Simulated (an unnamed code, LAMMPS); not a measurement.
# Water on graphene, from a frame at 300 K (101 atoms): geometry optimisation, part 3 of 3

Aim: bring water on graphene, from a frame at 300 K (101 atoms) to a nearby minimum of the energy and see what moves.

unnamed code; Kohn-Sham DFT, PBE+D3(BJ), PAW (set soft_2), plane waves.

The cell: 32 C, 23 O and 46 H. The network of contacts between molecules at the start is that of the classical potential that made the cell.

So far. Step 4 (Relaxation): The relaxation changed the energy by -49.0 meV/atom, and atoms moved by 0.85 Å r.m.s., 2.3 Å at most.

## Step 6: Single point at the relaxed geometry

The electronic structure is read at the final geometry, in a run of its own.

Input file input.yaml:

```yaml
crystal:
  lattice:
    - [9.84, 0.0, 0.0]
    - [0.0, 8.52169, 0.0]
    - [0.0, 0.0, 19.92991]
  atoms:
    - { symbol: C, position: [0.00393, 0.01127, 0.00732] }
    - { symbol: C, position: [0.1289, 0.09463, 0.00731] }
    - { symbol: C, position: [0.12895, 0.26124, 0.00714] }
    - { symbol: C, position: [0.00395, 0.3446, 0.00691] }
    - { symbol: C, position: [0.00407, 0.51124, 0.00683] }
    - { symbol: C, position: [0.129, 0.59466, 0.00716] }
    - { symbol: C, position: [0.12895, 0.76125, 0.00744] }
    - { symbol: C, position: [0.00403, 0.84472, 0.00737] }
    - { symbol: C, position: [0.25382, 0.01117, 0.00752] }
    - { symbol: C, position: [0.37892, 0.09461, 0.00739] }
    - { symbol: C, position: [0.37893, 0.26143, 0.00712] }
    - { symbol: C, position: [0.2539, 0.34474, 0.0071] }
    - { symbol: C, position: [0.25394, 0.51133, 0.00731] }
    - { symbol: C, position: [0.37891, 0.59465, 0.00788] }
    - { symbol: C, position: [0.37896, 0.76123, 0.00814] }
    - { symbol: C, position: [0.25394, 0.84457, 0.00781] }
    - { symbol: C, position: [0.50408, 0.01115, 0.00804] }
    - { symbol: C, position: [0.62913, 0.09459, 0.00792] }
    - { symbol: C, position: [0.62902, 0.26121, 0.00757] }
    - { symbol: C, position: [0.50401, 0.3447, 0.00749] }
    - { symbol: C, position: [0.50388, 0.51131, 0.00789] }
    - { symbol: C, position: [0.6289, 0.59471, 0.0079] }
    - { symbol: C, position: [0.62899, 0.76135, 0.00821] }
    - { symbol: C, position: [0.50396, 0.8445, 0.00836] }
    - { symbol: C, position: [0.75412, 0.0113, 0.00779] }
    - { symbol: C, position: [0.87903, 0.09459, 0.00723] }
    - { symbol: C, position: [0.87903, 0.26112, 0.00689] }
    - { symbol: C, position: [0.75407, 0.34443, 0.00711] }
    - { symbol: C, position: [0.75401, 0.51122, 0.0071] }
    - { symbol: C, position: [0.87915, 0.59475, 0.0068] }
    - { symbol: C, position: [0.87906, 0.76136, 0.00732] }
    - { symbol: C, position: [0.75403, 0.8447, 0.00786] }
    - { symbol: O, position: [0.00148, 0.32492, 0.4693] }
    - { symbol: H, position: [0.06357, 0.23501, 0.46554] }
    - { symbol: H, position: [0.90935, 0.28245, 0.47676] }
    - { symbol: O, position: [0.70201, 0.86423, 0.30538] }
    - { symbol: H, position: [0.66727, 0.75581, 0.29812] }
    - { symbol: H, position: [0.69677, 0.88695, 0.35532] }
    - { symbol: O, position: [0.9498, 0.73138, 0.30477] }
    - { symbol: H, position: [0.98254, 0.71291, 0.25826] }
    - { symbol: H, position: [0.85901, 0.78413, 0.30116] }
    - { symbol: O, position: [0.3933, 0.25271, 0.36774] }
    - { symbol: H, position: [0.33494, 0.18656, 0.397] }
    - { symbol: H, position: [0.44253, 0.18392, 0.33546] }
    - { symbol: O, position: [0.7263, 0.24807, 0.47616] }
    - { symbol: H, position: [0.68199, 0.33139, 0.44769] }
    - { symbol: H, position: [0.69215, 0.26673, 0.5211] }
    - { symbol: O, position: [0.45389, 0.69788, 0.1962] }
    - { symbol: H, position: [0.40873, 0.74235, 0.23636] }
    - { symbol: H, position: [0.38821, 0.61772, 0.18066] }
    - { symbol: O, position: [0.1214, 0.96627, 0.3225] }
    - { symbol: H, position: [0.12365, 0.00179, 0.27462] }
    - { symbol: H, position: [0.05202, 0.87995, 0.3222] }
    - { symbol: O, position: [0.12429, 0.01039, 0.18818] }
    - { symbol: H, position: [0.2124, 0.0606, 0.17724] }
    - { symbol: H, position: [0.05025, 0.08675, 0.17575] }
    - { symbol: O, position: [0.64105, 0.56054, 0.2722] }
    - { symbol: H, position: [0.56644, 0.5992, 0.24152] }
    - { symbol: H, position: [0.71606, 0.53543, 0.24117] }
    - { symbol: O, position: [0.83258, 0.51195, 0.16701] }
    - { symbol: H, position: [0.77706, 0.53122, 0.12751] }
    - { symbol: H, position: [0.90684, 0.59086, 0.1645] }
    - { symbol: O, position: [0.97531, 0.42919, 0.34598] }
    - { symbol: H, position: [0.95091, 0.54141, 0.34033] }
    - { symbol: H, position: [0.98439, 0.40357, 0.39538] }
    - { symbol: O, position: [0.05259, 0.69913, 0.17661] }
    - { symbol: H, position: [0.08632, 0.80851, 0.1716] }
    - { symbol: H, position: [0.12847, 0.62554, 0.16844] }
    - { symbol: O, position: [0.69544, 0.93051, 0.43372] }
    - { symbol: H, position: [0.69181, 0.04029, 0.44876] }
    - { symbol: H, position: [0.60681, 0.87929, 0.44454] }
    - { symbol: O, position: [0.37012, 0.15978, 0.16654] }
    - { symbol: H, position: [0.4127, 0.11773, 0.12639] }
    - { symbol: H, position: [0.43788, 0.14207, 0.20322] }
    - { symbol: O, position: [0.54476, 0.11494, 0.27021] }
    - { symbol: H, position: [0.62608, 0.1822, 0.27448] }
    - { symbol: H, position: [0.58556, 0.00907, 0.27773] }
    - { symbol: O, position: [0.23472, 0.46698, 0.30768] }
    [... 17 atom lines left out ...]
    - { symbol: O, position: [0.25571, 0.47337, 0.17548] }
    - { symbol: H, position: [0.24658, 0.4594, 0.2254] }
    - { symbol: H, position: [0.28954, 0.37132, 0.15992] }
    - { symbol: O, position: [0.20123, 0.09085, 0.43734] }
    - { symbol: H, position: [0.23136, 0.00318, 0.46471] }
    - { symbol: H, position: [0.16402, 0.04288, 0.39513] }
kpoints:
  mp_grid: { grid: [2, 2, 1] }
hamiltonian:
  xc: pbe
  dispersion: d3bj
scf:
  occupations: { method: fermi_dirac, width: 0.05 }
output:
  forces: true
  populations: true
  dos:
    method: { smearing: { sigma: 0.08 } }
    de: 0.1
    projected:
      site_lists:
        C: [C]
        H: [H]
        O: [O]
        solid: [0, 1, 2, 3, 4, 5, 6, 7, 8, 9, 10, 11, 12, 13, 14, 15, 16, 17, 18, 19, 20, 21, 22, 23, 24, 25, 26, 27, 28, 29, 30, 31]
        liquid: [32, 33, 34, 35, 36, 37, 38, 39, 40, 41, 42, 43, 44, 45, 46, 47, 48, 49, 50, 51, 52, 53, 54, 55, 56, 57, 58, 59, 60, 61, 62, 63, 64, 65, 66, 67, 68, 69, 70, 71, 72, 73, 74, 75, 76, 77, 78, 79, 80, 81, 82, 83, 84, 85, 86, 87, 88, 89, 90, 91, 92, 93, 94, 95, 96, 97, 98, 99, 100]
  eigenvalues: true
  write_density: true
  write_potential: true
  volumetric_format: npy
```

Run with:

```sh
$ dft run input.yaml --threads 4 --pin off --max-ram 8192MiB --backend cpu --events-out ev --progress --plain --runs-dir out
```

Numbers of over 12 decimals in the logs are rounded to 6 here.

The log of the run:

```text
[...]
Crystal: 101 atoms, lattice volume = 1671.191 Å³
Basis set: ecut = 420 eV, 32647 PW (Γ), exchange–correlation on 144×120×270 points (8 copies of the dense FFT grid, shifted against one another)
Bands: 257, of which v1, the nominal top of the filled ones, is band 156 counted from 1 (155 counted from 0)
Symmetry: 1 space group operations
[...]
k-points: 4
[...]
SCF iter   1: F=—  HF=-21829.129418 eV  |F-HF|=—  |Δ(HF+E_count)|=         —  Δρ=2.47e-3  dr2=1.94e-1  ethr=1.77e-3  ⟨swp⟩=5.5  Hψ=4355  notcnv=0  defer=283
[...]
SCF iter   9: F=-21829.025387 eV  HF=-21829.025387 eV  |F-HF|=9.87e-9  |Δ(HF+E_count)|=   1.88e-7  Δρ=1.12e-6  dr2=1.38e-8  ethr=3.21e-11  ⟨swp⟩=27.2  Hψ=10280  notcnv=0
SCF 1 converged in 9 iterations: F = -21829.025387 eV  dr2 = 1.38e-8
[...]
WARN: The output density's exchange-correlation potential varies sharply where the density is thin. Do not read a vacuum level from v_tot or v_xc, or from such a field of the output density. On a cell that repeats whose density bears no net charge and no dipole along the vacuum's axis use v_es (v_loc + v_h of the components); [...]
SCF converged after 9 iterations
[...]
Free energy (F): -21829.025387 eV
[...]
Internal energy: -21829.025382 eV  (E = F + TS)
E sigma→0 (E₀):  -21829.025384 eV
Entropy (-TS):   -0.000006 eV (-0.000 meV/atom)
Fermi energy:    -0.813467 eV
[...]
--- Forces (eV/Å), atoms counted from 1 ---
  atom   1  C      0.00055201     0.00068793     0.00076051
  atom   2  C     -0.00064316     0.00069732    -0.00003658
  atom   3  C      0.00058723     0.00247357     0.00028273
  atom   4  C      0.00245798     0.00122939    -0.00149899
  atom   5  C      0.00422422    -0.00091178    -0.00008254
  atom   6  C     -0.00205888     0.00151919     0.00133666
  atom   7  C     -0.00200212     0.00343806    -0.00053813
  atom   8  C      0.00405450    -0.00096374     0.00131242
  atom   9  C     -0.00064952     0.00103180     0.00063714
  atom  10  C     -0.00364913     0.00460815    -0.00145143
  atom  11  C      0.00043375     0.00014193     0.00065311
  atom  12  C     -0.00040922    -0.00052292    -0.00052681
  atom  13  C      0.00146379     0.00183600    -0.00218865
  atom  14  C     -0.00116064     0.00192472     0.00017924
[...]
atom 100  H     -0.00111022     0.00020325     0.00217819
  atom 101  H     -0.00072716    -0.00085019    -0.00278442
  max |Σ_I F_I| component: 2.89e-4 eV/Å
--- Band table (eV) ---
[...]
--- Löwdin populations: 101 sites ---
  site symbol       q [e]
     0      C      3.9508
     1      C      3.9558
     2      C      3.9573
[...]
100      H      0.6136
  spilling = 0.010606 (of n_electrons = 312.000000)
```

Run time: 70 s. Hardware: 4 threads of Arm Neoverse V2, shared host; peak memory 7 GiB.

The program notes that the exchange-correlation potential is rough where the density is thin.

Numbers from this run:

```
free energy                : -21829.0254 eV
free energy per atom       : -216.1290 eV/atom
SCF cycles                 : 9
r.m.s. force component     : 0.00588 eV/Å
longest force              : 0.03464 eV/Å
Fermi energy               : -0.8135 eV
spilling of the projection : 0.01061
```

Löwdin charges by element (they lack the spilled electrons, 0.033 e an atom on average):

```
element  coordination  atoms  mean charge (e)  spread   least    most
      C           all     32           0.0414  0.0078  0.0186  0.0566
      H           all     46            0.387  0.0116   0.369   0.427
      O           all     23           -0.688   0.014  -0.718  -0.667
```

By region:

```
region  atoms  mean length of the force (eV/Å)
 solid     32                            0.003
liquid     69                            0.009
```

Density of states as counts of states in windows of 1 eV (from the Fermi level), total and the larger projections:

```
from (eV)  to (eV)  total  liquid   O p  solid   C p  H s
      -10       -9   17.7    10.7   7.6    6.8   5.6  3.2
       -9       -8   36.7    32.2  22.8    4.0   3.5  9.4
       -8       -7   16.2     2.4   1.7   13.6  12.3  0.7
       -7       -6   25.3    10.6   8.1   14.5  14.1  1.3
       -6       -5   27.3    16.7  13.6   10.3  10.0  1.4
       -5       -4   27.1    17.6  15.3    9.3   9.1  0.7
       -4       -3   35.7    27.7  27.5    7.7   7.7  0.1
       -3       -2   26.0    18.4  18.3    7.3   7.3  0.1
       -2       -1    3.0     0.0   0.0    3.0   3.0  0.0
       -1        0    1.1     0.0   0.0    1.1   1.1  0.0
        0        1    1.9     0.0   0.0    1.9   1.9  0.0
        1        2    4.6     0.0   0.0    4.4   4.4  0.0
        2        3    7.0     0.4   0.0    6.3   6.3  0.3
        3        4   10.1     3.8   0.3    3.4   3.4  2.7
        4        5   12.2     4.2   0.4    2.0   2.0  3.0
```

The curve was stored every 0.10 eV, coarse against its broadening of 0.08 eV, so these counts are rough.

Between -22 and -10 eV lie 96 more states.

The levels nearest the highest filled one (over half full), pooled over k-points and spins:

```
level less the highest filled one (eV)  occupation
                                 -1.14           2
                                 -1.12           2
                                -0.416           2
                                -0.402           2
                               -0.0157           2
                                     0           2
                                  1.22           0
                                  1.24           0
                                  1.56           0
                                  1.57           0
                                  2.13           0
                                  2.16           0
```

Planar average of the electrostatic potential energy along the normal, with the Fermi level as zero, after a running mean with a triangular window 4 Å wide at its base:

```
height (Å)  potential energy (eV)
       0.0                  -8.99
       0.6                  -7.83
       1.2                  -3.97
       1.6                  -1.11
       2.2                   1.43
       2.8                   1.60
       3.4                   0.96
       4.0                   0.79
       4.6                   0.71
       5.0                   0.51
       5.6                   0.14
       6.2                  -0.16
       6.8                   0.10
       7.4                   0.64
       8.0                   1.13
       8.4                   1.46
       9.0                   1.87
       9.6                   2.56
      10.2                   3.38
      10.8                   4.02
      11.4                   4.38
      11.8                   4.47
      12.4                   4.48
      13.0                   4.46
      13.6                   4.44
      14.2                   4.42
      14.8                   4.40
      15.2                   4.38
      15.8                   4.36
      16.4                   4.33
      17.0                   4.28
      17.6                   3.98
      18.2                   2.27
      18.6                  -0.50
      19.2                  -4.83
      19.8                  -8.51
```

Electrostatic potential energy in the ca plane at fractional y = 0.095, with atoms of C and H and O within 0.2 Å of it. With pseudopotentials it is smooth inside the atoms' cores, unlike the true potential.

Ten even steps from '0' (-35 eV) to '9' (4 eV), each cell a mean:
```
66899999999999999999999999999999999999999999
12799999999999999999999999999999999999999999
00489999999999999878999999999999999999999999
01699999999999998227999999999999999999999999
46899999999999998448999999999999999999999999
66899999999999999889999999999999999999999999
56899999999999999999999988999999999999999999
12699999999999999999999978999999999999999999
00489999999999888999999999999999999999999999
00589999999997215999999999999999999999999999
56899999999994002899999999999999999999999999
56899999999996004999999999999999999999999999
66899888888789879999999999999999999999999999
12689842677689999999999999999999999999999999
00489853425899999999999999999999999999999999
01589988647999999999999999999999999999999999
46899999989999999999999999999999999999999999
66899999988999999999998536899999999999999999
56899999844899999999985001799999999999999999
12699999866899999999874001899999999999999999
00489999986899999999987557999999999999999999
00699999865899999999999999999999999999999999
56899999711899999999999999999999999999999999
56899999855899999999999999999999999999999999
```
Columns run along c (16.0 Å, from fractional 0.00 to 0.80 of the cell; values clipped at the 3rd and 97th percentile), rows up along a (9.8 Å). Atoms in or near the plane, at fractional coordinates: C at (0.01, 0.13), C at (0.01, 0.38), C at (0.01, 0.63), C at (0.01, 0.88), H at (0.18, 0.05), H at (0.13, 0.41), O at (0.27, 0.54), H at (0.32, 0.83), O at (0.44, 0.20).

Valence density in the ca plane at fractional y = 0.095, with atoms of C and H and O within 0.2 Å of it. It is the smooth field of the valence electrons, not physical close to the nuclei.

Ten steps, logarithmic in the rise over the least value, from '0' (0.0 e/Å³) to '9' (6.2 e/Å³), each cell a mean:
```
65421002343210000000000000000000000000000000
76531012454210001110000000000000000000000000
77531012444321112331000000000000000000000000
76531001333211134552100000000000000000000000
66421000111101134542100000000000000000000000
55421000000000123321000111110000000000000000
65421000000000111110001233210000000000000000
76531000000001221100001233210000000000000000
77531000000013443210000122100000000000000000
76531000000135786310000000000000000000000000
66421000000147998420000000000000000000000000
55421001111246897421000000000000000000000000
65421123333334554321100000000000000000000000
76531245555432222111110000000000000000000000
77531246776421000011111000000000000000000000
76531124676410000001111111000000000000000000
66421012454210000000113343100000000000000000
55421001233210000000125776410000000000000000
65421001245310000001136998520000000000000000
76531001355431111111247998520000000000000000
77531001356532112222235676310000000000000000
76531001356532112222112333100000000000000000
66421001366421011111000111000000000000000000
55421001244210000000000000000000000000000000
```
Columns run along c (16.0 Å, from fractional 0.00 to 0.80 of the cell), rows up along a (9.8 Å). Atoms in or near the plane, at fractional coordinates: C at (0.01, 0.13), C at (0.01, 0.38), C at (0.01, 0.63), C at (0.01, 0.88), H at (0.18, 0.05), H at (0.13, 0.41), O at (0.27, 0.54), H at (0.32, 0.83), O at (0.44, 0.20).

Mean Löwdin charges: C +0.04, H +0.39, O -0.69 e (they miss 1.1 % of the electrons, so they add up to more than the cell's charge). The potential slopes across the vacuum by 0.038 eV/Å: the slab bears a dipole, and with periodic images along the normal there is no flat vacuum level to read.

Local excerpt of 10 atoms (numbers count through the whole input) about C8, picked at random; x, y, z are measured from there.

```
atom      x      y      z  distance (Å)  bonds  Löwdin charge (e)
  C8   0.00   0.00   0.00          0.00      3               0.05
  C1   0.00   1.42   0.00          1.42      3               0.05
 C31  -1.23  -0.71   0.00          1.42      3               0.04
  C7   1.23  -0.71   0.00          1.42      3               0.04
  C2   1.23   2.13   0.00          2.46      3               0.04
 C26  -1.23   2.13   0.00          2.46      3               0.06
 C16   2.46   0.00   0.01          2.46      3               0.04
 C30  -1.23  -2.13  -0.01          2.46      3               0.03
 C32  -2.46   0.00   0.01          2.46      3               0.05
  C6   1.23  -2.13   0.00          2.46      3               0.05
```

The column of bonds counts only the pairs H-O within 1.21 Å, C-C within 1.82 Å; other neighbours, such as metal atoms beside each other in a compound, aren't counted, and periodic images can show an atom twice.

## Step 7: Results

| Property | Result |
| --- | --- |
| energy change in the relaxation | -49.01 meV/atom |
| r.m.s. displacement | 0.847 Å |
| largest displacement | 2.291 Å |
| free energy per atom | -216.1290 eV/atom |
| r.m.s. force component | 0.00588 eV/Å |
| wall time of the 3 DFT runs | 18 min |

Relaxation lowers the energy by 49.0 meV/atom and moves atoms by 0.85 Å r.m.s.; the r.m.s. force component goes from 0.47 to 0.0059 eV/Å. By the final cutoffs no bond was broken or made. First to last step the energy falls by 4.950 eV; the largest move, 2.29 Å, is that of H89. The H-O bonds change most in mean length: from 1.000 Å (spread 0.000) to 0.993 Å (spread 0.011). With the cutoffs above, all C atoms have 3, all H atoms have 1 and all O atoms have 2 bonded neighbours. The 23 water molecules hold 3.57 hydrogen bonds each to other water on average, with a mean O–O distance of 2.74 Å. No gap is quoted: the bands of a honeycomb sheet meet or nearly meet at one point of the zone, so the spacing of levels depends on whether the mesh holds it and on how the neighbours disturb the sheet.

**Limits.** The network of contacts between molecules at the start is that of the classical potential that made the cell; in DFT atoms moved by 0.85 Å r.m.s. The slab bears a dipole and has periodic images along its normal, so a spurious field crosses the vacuum.

[Logs are printed without paths, hosts, clocks, repeated set-up lines and the standing remarks that a program may print on its own settings, such as how far it seeks lower states.]

[Hosts, paths, dates, database ids (printed as entryN), source tags and the programs' standing remarks are cut or masked in the printed files.]
